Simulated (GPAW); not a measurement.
# black phosphorene monolayer: simulated STM images, part 2 of 2

Wanted: filled- and empty-state images of black phosphorene monolayer, with its work function.

GPAW 26.7.0; GPAW, PAW setups; layer in a repeated cell with vacuum, relaxation of atoms and in-plane cell (the session's first sound run).

So far. Step 2 (Relaxing the atoms): The relaxation lowered the energy of the cell by 0.103 eV (energies extrapolated to zero smearing; the optimiser's log prints free energies). The largest force left on a free atom is 0.0087 eV/Å.

## Step 3: The slab's potential (continued)

Tip height over the top atom over a1 and a2. Sample bias 1 V, constant current at the mean current 3.5 Å over the top atom.

Values in Å, 12 rows by 16 columns, each cell a mean:
```
3.46 3.41 3.35 3.32 3.32 3.34 3.40 3.44 3.51 3.56 3.61 3.63 3.64 3.62 3.59 3.54
3.47 3.42 3.36 3.33 3.32 3.34 3.39 3.44 3.51 3.56 3.61 3.63 3.64 3.62 3.59 3.54
3.47 3.42 3.36 3.33 3.32 3.34 3.39 3.44 3.50 3.56 3.61 3.63 3.64 3.63 3.59 3.55
3.48 3.43 3.37 3.33 3.32 3.33 3.38 3.43 3.50 3.56 3.61 3.63 3.64 3.63 3.59 3.55
3.48 3.43 3.37 3.34 3.32 3.33 3.38 3.43 3.49 3.55 3.61 3.63 3.64 3.63 3.59 3.55
3.48 3.43 3.37 3.34 3.32 3.33 3.37 3.42 3.49 3.55 3.60 3.63 3.64 3.63 3.60 3.55
3.48 3.43 3.37 3.34 3.32 3.33 3.38 3.43 3.49 3.55 3.61 3.63 3.64 3.63 3.59 3.55
3.48 3.43 3.37 3.33 3.32 3.33 3.38 3.43 3.50 3.56 3.61 3.63 3.64 3.63 3.59 3.55
3.48 3.42 3.36 3.33 3.32 3.34 3.38 3.43 3.50 3.56 3.61 3.63 3.64 3.63 3.59 3.55
3.47 3.42 3.36 3.33 3.32 3.34 3.39 3.44 3.51 3.56 3.61 3.63 3.64 3.63 3.59 3.54
3.47 3.41 3.35 3.32 3.32 3.34 3.40 3.44 3.51 3.56 3.61 3.63 3.64 3.62 3.59 3.54
3.46 3.41 3.35 3.32 3.32 3.34 3.40 3.44 3.51 3.57 3.61 3.63 3.64 3.62 3.59 3.54
```
Columns: a1 from 0 to 0.958; rows upwards: a2 from 0 to 0.938.

Local density of states summed over the bias window over a1 and a2. Sample bias 1 V, constant height 3.5 Å over the top atom.

Values in units of 1e-5 arbitrary, 12 rows by 16 columns, each cell a mean:
```
1.7 1.5 1.4 1.3 1.3 1.3 1.5 1.6 1.8 2.0 2.2 2.4 2.4 2.3 2.1 1.9
1.7 1.5 1.4 1.3 1.3 1.3 1.4 1.6 1.8 2.0 2.2 2.4 2.4 2.3 2.1 2.0
1.7 1.5 1.4 1.3 1.3 1.3 1.4 1.6 1.8 2.0 2.2 2.4 2.4 2.3 2.2 2.0
1.7 1.6 1.4 1.3 1.3 1.3 1.4 1.6 1.8 2.0 2.2 2.4 2.4 2.3 2.2 2.0
1.7 1.6 1.4 1.3 1.3 1.3 1.4 1.6 1.8 2.0 2.2 2.4 2.4 2.3 2.2 2.0
1.7 1.6 1.4 1.3 1.3 1.3 1.4 1.5 1.8 2.0 2.2 2.4 2.4 2.3 2.2 2.0
1.7 1.6 1.4 1.3 1.3 1.3 1.4 1.6 1.8 2.0 2.2 2.4 2.4 2.3 2.2 2.0
1.7 1.6 1.4 1.3 1.3 1.3 1.4 1.6 1.8 2.0 2.2 2.4 2.4 2.3 2.2 2.0
1.7 1.5 1.4 1.3 1.3 1.3 1.4 1.6 1.8 2.0 2.2 2.4 2.4 2.3 2.2 2.0
1.7 1.5 1.4 1.3 1.3 1.3 1.4 1.6 1.8 2.0 2.2 2.4 2.4 2.3 2.1 2.0
1.7 1.5 1.4 1.3 1.3 1.3 1.5 1.6 1.8 2.0 2.2 2.4 2.4 2.3 2.1 1.9
1.7 1.5 1.4 1.3 1.3 1.3 1.5 1.6 1.8 2.0 2.2 2.4 2.4 2.3 2.1 1.9
```
Columns: a1 from 0 to 0.958; rows upwards: a2 from 0 to 0.938.

The layer is gapped, so the Fermi level lies somewhere inside the gap, set by smearing and numerics, and these work functions are no property of the material; the band edges below the vacuum level are. The potential is flat to 5.6e-5 eV/Å where it is read, so the vacuum is wide enough.

## Step 4: A changed run

One more run, with changed settings.

run.py reads:

```python
import json
import numpy as np
from ase import Atoms
from gpaw import GPAW, PW

slab = Atoms(
    ['P', 'P', 'P', 'P'],
    positions=[
        [0.40951, -0.00000, 8.00020],
        [1.90352, 1.65303, 8.00000],
        [4.21326, -0.00000, 10.11053],
        [2.71925, 1.65303, 10.11073]],
    cell=[[4.62277, 0.0, 0.0], [-0.0, 3.30606, 0.0], [0.0, 0.0, 18.1107]],
    pbc=[True, True, False])

slab.calc = GPAW(mode=PW(400), xc='PBE', kpts={'size': (1, 1, 1), 'gamma': True},
                 occupations={'name': 'fermi-dirac', 'width': 0.05}, nbands='160%',
                 convergence={'density': 1e-05}, maxiter=100,
                 poissonsolver={'dipolelayer': 'xy'},
                 symmetry={'tolerance': 1e-3}, txt='slab.txt')
result = {}
energy = slab.get_potential_energy()
fermi = slab.calc.get_fermi_level()
v = slab.calc.get_electrostatic_potential().mean((0, 1)) - fermi
n = slab.calc.get_pseudo_density().mean((0, 1))
L = slab.cell[2, 2]
z = np.arange(len(v)) * L / len(v)
low, high = slab.positions[:, 2].min(), slab.positions[:, 2].max()
below, above = np.interp([low - 5.8, high + 5.8], z, v)
slopes = [np.interp(x, z, np.gradient(v, z)) for x in (low - 5.8, high + 5.8)]
eps = np.array([[slab.calc.get_eigenvalues(k, s) for k in range(len(slab.calc.get_ibz_k_points()))]
                for s in range(slab.calc.get_number_of_spins())]) - fermi
top, bottom = eps[eps < 0].max(), eps[eps > 0].min()
dipole = slab.get_dipole_moment()[2]
print(f'energy {energy:.4f} eV, Fermi level {fermi:.4f} eV, dipole {dipole:.5f} e A')
print(f'potential 5.8 A off the faces, from the Fermi level: lower {below:.4f} eV, upper {above:.4f} eV')
print(f'slope of the potential there: lower {slopes[0]:.5f}, upper {slopes[1]:.5f} eV/A')
print(f'nearest levels on the mesh: {top:.4f} and {bottom:.4f} eV')
print('magnetic moment', round(slab.get_magnetic_moment(), 3))
result.update(energy=energy, fermi=fermi, dipole=dipole, below=below, above=above, slopes=slopes, edges=[top, bottom],
              z=z.tolist(), v=v.tolist(), n=n.tolist(), positions=slab.positions.tolist(),
              forces=slab.get_forces(apply_constraint=False).tolist(), moments=slab.get_magnetic_moments().tolist())
json.dump(result, open('result.json', 'w'))
```

On the command line:

```bash
$ OMP_NUM_THREADS=1 OPENBLAS_NUM_THREADS=1 python run.py
```

Wall time 3.1 s (1 thread of Arm Neoverse V2, shared host); peak memory 0.16 GiB.

The run finished. A setting was moved off its sound value on purpose, so it serves as a test and not as the result.

The fault put into the input: one k-point (kpts = [1, 1]).

Side by side:

| quantity | this run | sound run | difference |
| --- | --- | --- | --- |
| upper work function (eV) | 4.9224 | 4.5844 | 0.338 |
| lower work function (eV) | 4.9262 | 4.5882 | 0.338 |
| upper ionisation energy (eV) | 5.3452 | 5.0470 | 0.298 |

One result that differs is the upper work function, 4.92 eV against 4.58 eV.

## Step 5: Summary of results

| Quantity | Value |
| --- | --- |
| work function, both faces (Fermi level placed in the gap by the smearing) | 4.58 eV |
| ionisation energy from the upper face (highest filled level on the mesh) | 5.05 eV |
| electron affinity from the upper face (lowest empty Kohn-Sham level on the mesh) | 4.14 eV |
| dipole along the normal | 3.5e-4 e Å |
| corrugation at -1 V | 0.918 Å |
| corrugation at 1 V | 0.322 Å |

The corrugation at constant current is largest at -1 V, where the tip height varies by 0.92 Å over the cell. Negative sample bias images filled states, positive bias empty ones. The levels nearest the Fermi level on the mesh lie 0.902 eV apart, so the slab is gapped there: the smearing puts the Fermi level inside the gap, and from either face the ionisation energy is the work function plus 0.46 eV. Both are Kohn-Sham levels on the mesh, and semilocal gaps are too small, so the affinity tends to come out too large and the ionisation energy too small. The images are of Tersoff-Hamann type: an s-wave tip, no tip-sample forces, heights closer than in a microscope. Biases count from a Fermi level whose place in the gap is arbitrary, so only their reach past the band edges has a meaning. The small printed dipole stands for a step of -4.2 meV from the lower to the upper face, and the probes find -3.8 meV; values this small are near the numerical noise of both. The layer's cell and atoms come from the relaxation; spin-orbit coupling and temperature are left out.

[Logs are printed without paths, hosts, clocks, repeated set-up lines and the standing remarks that a program may print on its own settings, such as how far it seeks lower states.]

[Hosts, paths, dates, database ids (printed as entryN), source tags and the programs' standing remarks are cut or masked in the printed files.]
